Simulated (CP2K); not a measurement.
# Inner-shell spectrum of tert-butanol

Wanted: line positions and strengths at the O K edge of tert-butanol.

Main program and level: CP2K 2026.2; linear-response TDDFT with core-valence separation, all-electron GAPW.

Report form: the programs' logs are mostly left out.

### Step 1. The starting structure

Bond lengths: C1–C2 1.528 Å, C2–C3 1.528 Å, C2–C4 1.527 Å, C2–O5 1.428 Å, C1–H6 1.095 Å, C1–H7 1.096 Å, C1–H8 1.096 Å, C3–H9 1.096 Å, C3–H10 1.095 Å, C3–H11 1.096 Å, C4–H12 1.095 Å, C4–H13 1.096 Å, C4–H14 1.096 Å, O5–H15 0.973 Å. Angles: C1–C2–C3 110.9°, C1–C2–C4 110.6°, C1–C2–O5 108.6°, C3–C2–C4 110.6°, C3–C2–O5 108.6°, C4–C2–O5 107.5°, C2–C1–H6 111.6°, C2–C1–H7 110.8°, C2–C1–H8 110.9°, H6–C1–H7 108.5°, H6–C1–H8 108.4°, H7–C1–H8 106.4°, C2–C3–H9 110.8°, C2–C3–H10 111.6°.

### Step 2. Geometry

The start structure is a rough guess, built from the bonding pattern.

Input file run.inp:

```
&GLOBAL
  PROJECT mol
  RUN_TYPE GEO_OPT
  PRINT_LEVEL LOW
  PREFERRED_DIAG_LIBRARY SCALAPACK
&END GLOBAL
&MOTION
  &GEO_OPT
    OPTIMIZER BFGS
    MAX_ITER 60
    MAX_FORCE 6.0E-4
    MAX_DR 6.0E-3
    RMS_DR 3.0E-3
  &END GEO_OPT
&END MOTION
&FORCE_EVAL
  &DFT
    BASIS_SET_FILE_NAME BASIS_MOLOPT_UZH
    POTENTIAL_FILE_NAME POTENTIAL_UZH
    CHARGE 0
    &MGRID
      CUTOFF 320
      REL_CUTOFF 40
    &END MGRID
    &SCF
      EPS_SCF 1.0E-6
      MAX_SCF 60
    &END SCF
    &XC
      &XC_FUNCTIONAL PBE
      &END XC_FUNCTIONAL
    &END XC
  &END DFT
  &SUBSYS
    &CELL
      ABC 12 12 12
      PERIODIC XYZ
    &END CELL
    &TOPOLOGY
      &CENTER_COORDINATES
      &END CENTER_COORDINATES
    &END TOPOLOGY
    &COORD
      C    -0.178100   -1.372800   -0.409600
      C    -0.092500    0.014100    0.225900
      C    -0.600700    1.086900   -0.736300
      C     1.339300    0.317900    0.661600
      O    -0.910600    0.029000    1.396400
      H     0.447700   -1.445600   -1.305100
      H     0.137600   -2.146500    0.299500
      H    -1.210600   -1.612100   -0.688700
      H    -0.587500    2.074300   -0.261000
      H     0.005000    1.131300   -1.647300
      H    -1.641300    0.895100   -1.021700
      H     2.028300    0.323300   -0.189400
      H     1.691400   -0.422900    1.388600
      H     1.396800    1.292000    1.160900
      H    -1.824700   -0.163900    1.126000
    &END COORD
    &KIND C
      BASIS_SET TZV2P-MOLOPT-PBE-GTH-q4
      POTENTIAL GTH-PBE-q4
    &END KIND
    &KIND O
      BASIS_SET TZV2P-MOLOPT-PBE-GTH-q6
      POTENTIAL GTH-PBE-q6
    &END KIND
    &KIND H
      BASIS_SET TZV2P-MOLOPT-PBE-GTH-q1
      POTENTIAL GTH-PBE-q1
    &END KIND
  &END SUBSYS
&END FORCE_EVAL
```

The run is started by

```sh
> OMP_NUM_THREADS=2 cp2k.psmp -i run.inp -o run.out
```

Elapsed: 3.5 min, on 2 threads of Intel Xeon Platinum 8488C (Sapphire Rapids), shared host; peak memory 1 GiB.

The optimisation converged. Bond lengths (Å): C1–C2 1.533, C2–C3 1.532, C2–C4 1.528, C2–O5 1.458, C–H 1.098 to 1.100, O–H 0.974.

### Step 3. O K edge, PBEh(45%), aug-cc-pVDZ

One atom of each bonding pattern is excited: O5 (bonded to C and H).

Input file run.inp:

```
&GLOBAL
  PROJECT mol
  RUN_TYPE ENERGY
  PRINT_LEVEL LOW
  PREFERRED_DIAG_LIBRARY SCALAPACK
&END GLOBAL
&FORCE_EVAL
  &DFT
    BASIS_SET_FILE_NAME EMSL_BASIS_SETS
    POTENTIAL_FILE_NAME POTENTIAL
    AUTO_BASIS RI_XAS MEDIUM
    CHARGE 0
    &MGRID
      CUTOFF 300
      REL_CUTOFF 50
      NGRIDS 5
    &END MGRID
    &QS
      METHOD GAPW
    &END QS
    &POISSON
      PERIODIC NONE
      PSOLVER WAVELET
    &END POISSON
    &SCF
      SCF_GUESS ATOMIC
      EPS_SCF 1.0E-07
      MAX_SCF 60
    &END SCF
    &XC
      &XC_FUNCTIONAL
        &HYB_GGA_XC_PBEH
          _BETA 0.45
        &END HYB_GGA_XC_PBEH
      &END XC_FUNCTIONAL
      &HF
        FRACTION 0.45
        &MEMORY
          MAX_MEMORY 6000
        &END MEMORY
      &END HF
    &END XC
    &XAS_TDP
      &DONOR_STATES
        DEFINE_EXCITED BY_INDEX
        ATOM_LIST 5
        STATE_TYPES 1s
        N_SEARCH 5
        LOCALIZE
      &END DONOR_STATES
      TAMM_DANCOFF T
      N_EXCITED 30
      GRID O 150 200
      &KERNEL
        RI_REGION 3
        &XC_FUNCTIONAL
          &HYB_GGA_XC_PBEH
            _BETA 0.45
          &END HYB_GGA_XC_PBEH
        &END XC_FUNCTIONAL
        &EXACT_EXCHANGE
          FRACTION 0.45
        &END EXACT_EXCHANGE
      &END KERNEL
    &END XAS_TDP
    &LOCALIZE
    &END LOCALIZE
  &END DFT
  &SUBSYS
    &CELL
      ABC 13 13 13
      PERIODIC NONE
    &END CELL
    &TOPOLOGY
      &CENTER_COORDINATES
      &END CENTER_COORDINATES
    &END TOPOLOGY
    &COORD
      C    -0.169015   -1.380706   -0.431951
      C    -0.098728    0.008136    0.214276
      C    -0.600225    1.093712   -0.743376
      C     1.320800    0.317448    0.686628
      O    -0.903908    0.020566    1.429343
      H     0.466620   -1.433810   -1.327460
      H     0.167140   -2.147269    0.278631
      H    -1.197970   -1.621312   -0.738562
      H    -0.563500    2.074560   -0.251303
      H     0.017081    1.136176   -1.652028
      H    -1.638121    0.898533   -1.052015
      H     2.016290    0.329105   -0.163247
      H     1.658391   -0.438661    1.407130
      H     1.350224    1.299861    1.175811
      H    -1.825080   -0.156339    1.168123
    &END COORD
    &KIND C
      BASIS_SET aug-cc-pVDZ
      POTENTIAL ALL
    &END KIND
    &KIND O
      BASIS_SET aug-cc-pVDZ
      POTENTIAL ALL
    &END KIND
    &KIND H
      BASIS_SET aug-cc-pVDZ
      POTENTIAL ALL
    &END KIND
  &END SUBSYS
&END FORCE_EVAL
```

Wall time 95 s (2 threads); peak memory 2.2 GiB.

205 basis functions. The leading line of an atom is its first one with 35 % of the strongest within 2.5 eV of its lowest line over the strength cut. The first lines with a strength over 0.0015, states within 0.01 eV together:

| atom | energy (eV) | states | strength, one atom |
| --- | --- | --- | --- |
| O5 (bonded to C and H) | 530.07 | 1 | 0.0178 |
|  | 531.75 | 1 | 0.0262 |
|  | 531.83 | 1 | 0.0042 |
|  | 532.08 | 1 | 0.0025 |
|  | 532.64 | 1 | 0.0038 |
|  | 532.95 | 1 | 0.0046 |
|  | 533.17 | 1 | 0.0037 |

On this uncorrected scale the thresholds (GW2X ionisation energy less its shift, from the run below) lie at O5 532.8 eV; lines above them are discretised continuum.

Broadened with Gaussians of full width 0.5 eV, alike atoms added (oscillator strength per eV; rows of zeros left out):

| E (eV) | sum |
| --- | --- |
| 529.50 | 0.001 |
| 529.75 | 0.011 |
| 530.00 | 0.032 |
| 530.25 | 0.023 |
| 530.50 | 0.004 |
| 531.25 | 0.003 |
| 531.50 | 0.027 |
| 531.75 | 0.058 |
| 532.00 | 0.035 |
| 532.25 | 0.010 |
| 532.50 | 0.008 |
| 532.75 | 0.014 |
| 533.00 | 0.021 |
| 533.25 | 0.023 |
| 533.50 | 0.015 |
| 533.75 | 0.013 |
| 534.00 | 0.015 |
| 534.25 | 0.013 |
| 534.50 | 0.007 |
| 534.75 | 0.007 |
| 535.00 | 0.008 |
| 535.25 | 0.006 |
| 535.50 | 0.007 |
| 535.75 | 0.006 |
| 536.00 | 0.005 |
| 536.25 | 0.010 |
| 536.50 | 0.010 |

### Step 4. GW2X correction, O K edge

Changed: GW2X switched on. The orbitals of the earlier run with this functional and basis are copied in, so most of the SCF is skipped.

run.inp: that of step 3 with these lines changed.

```diff
@@ -25,3 +25,3 @@
     &SCF
-      SCF_GUESS ATOMIC
+      SCF_GUESS RESTART
       EPS_SCF 1.0E-07
@@ -64,2 +64,4 @@
       &END KERNEL
+      &GW2X
+      &END GW2X
     &END XAS_TDP
```

Run time: 35 s. Hardware: 2 threads; peak memory 2.2 GiB.

The closing ENERGY line (-232.177 Ha) differs from the SCF total energy (-233.459 Ha); it is printed after the GW2X step and isn't used here.

Against PBEh(45%) in aug-cc-pVDZ, the leading line moves by +5.20 eV, to 535.27 eV.

| atom | GW2X shift (eV) | core ionisation energy (eV) | leading line (eV) | term value (eV) |
| --- | --- | --- | --- | --- |
| O5 | 5.21 | 538.05 | 535.27 | 2.78 |

### Step 5. Another functional, O K edge

Changed: functional from PBEh(45%) to BHandHLYP.

run.inp: that of step 3 with these lines changed.

```diff
@@ -31,8 +31,7 @@
       &XC_FUNCTIONAL
-        &HYB_GGA_XC_PBEH
-          _BETA 0.45
-        &END HYB_GGA_XC_PBEH
+        &HYB_GGA_XC_BHANDHLYP
+        &END HYB_GGA_XC_BHANDHLYP
       &END XC_FUNCTIONAL
       &HF
-        FRACTION 0.45
+        FRACTION 0.5
         &MEMORY
@@ -56,8 +55,7 @@
         &XC_FUNCTIONAL
-          &HYB_GGA_XC_PBEH
-            _BETA 0.45
-          &END HYB_GGA_XC_PBEH
+          &HYB_GGA_XC_BHANDHLYP
+          &END HYB_GGA_XC_BHANDHLYP
         &END XC_FUNCTIONAL
         &EXACT_EXCHANGE
-          FRACTION 0.45
+          FRACTION 0.5
         &END EXACT_EXCHANGE
```

It took 1.8 min on 2 threads; peak memory 2.1 GiB; 3.1 min of CPU time.

Against PBEh(45%) in aug-cc-pVDZ, the leading line moves by +2.72 eV, to 532.79 eV.

### Step 6. Another basis, O K edge

Changed: basis from aug-cc-pVDZ to pc-2.

run.inp: that of step 3 with these lines changed.

```diff
@@ -95,3 +95,3 @@
     &KIND C
-      BASIS_SET aug-cc-pVDZ
+      BASIS_SET pc-2
       POTENTIAL ALL
@@ -99,3 +99,3 @@
     &KIND O
-      BASIS_SET aug-cc-pVDZ
+      BASIS_SET pc-2
       POTENTIAL ALL
@@ -103,3 +103,3 @@
     &KIND H
-      BASIS_SET aug-cc-pVDZ
+      BASIS_SET pc-2
       POTENTIAL ALL
```

Run time: 2.6 min. Hardware: 2 threads; peak memory 4.1 GiB.

Against PBEh(45%) in aug-cc-pVDZ, the leading line moves by -0.46 eV, to 529.61 eV; the strength of O5's goes from 0.0178 to 0.0214.

| atom | energy (eV) | states | strength, one atom |
| --- | --- | --- | --- |
| O5 (bonded to C and H) | 529.61 | 1 | 0.0214 |
|  | 531.30 | 1 | 0.0346 |
|  | 531.95 | 1 | 0.0032 |
|  | 532.54 | 1 | 0.0041 |

### Step 7. Scalar relativity, O K edge

Changed: relativity from none to ZORA.

run.inp: that of step 3 with these lines changed.

```diff
@@ -29,2 +29,7 @@
     &END SCF
+    &RELATIVISTIC
+      METHOD ZORA
+      ZORA_TYPE MP
+      TRANSFORMATION ATOM
+    &END RELATIVISTIC
     &XC
```

Run time: 92 s. Hardware: 2 threads; peak memory 2.1 GiB; 2.7 min of CPU time.

Against PBEh(45%) in aug-cc-pVDZ, the leading line moves by +0.95 eV, to 531.02 eV.

### Step 8. The O K edge level by level

| level | exact exchange (%) | O5 (eV) |
| --- | --- | --- |
| PBEh(45%) | 45 | 530.07 |
| BHandHLYP | 50 | 532.79 |
| PBEh(45%) + GW2X | 45 | 535.27 |

Leading lines.

### Step 9. Results

| Property | Result |
| --- | --- |
| O 1s ionisation energy, PBEh(45%) + GW2X | O5 538.05 eV |
| O K edge, leading lines, PBEh(45%) + GW2X | O5 535.27 eV |

What this shows: ZORA raises the O K line by 0.95 eV in this basis. At the O K edge the leading line of O5 moves from 530.1 eV (PBEh(45%)) to 532.8 eV (BHandHLYP); with GW2X it lies at 535.3 eV (PBEh(45%)). Lines are vertical, at one geometry, with no vibrational structure. GW2X ionisation energies and lines can be off by 1 to 2 eV either way, and a good line position may hide errors that cancel. These values hold no scalar relativity, about 0.4 eV for O 1s. Rydberg lines, and the discretised continuum above threshold, depend on the basis and the box.

[Logs are printed without paths, hosts, clocks, repeated set-up lines and the standing remarks that a program may print on its own settings, such as how far it seeks lower states.]

[Hosts, paths, dates, database ids (printed as entryN), source tags and the programs' standing remarks are cut or masked in the printed files.]
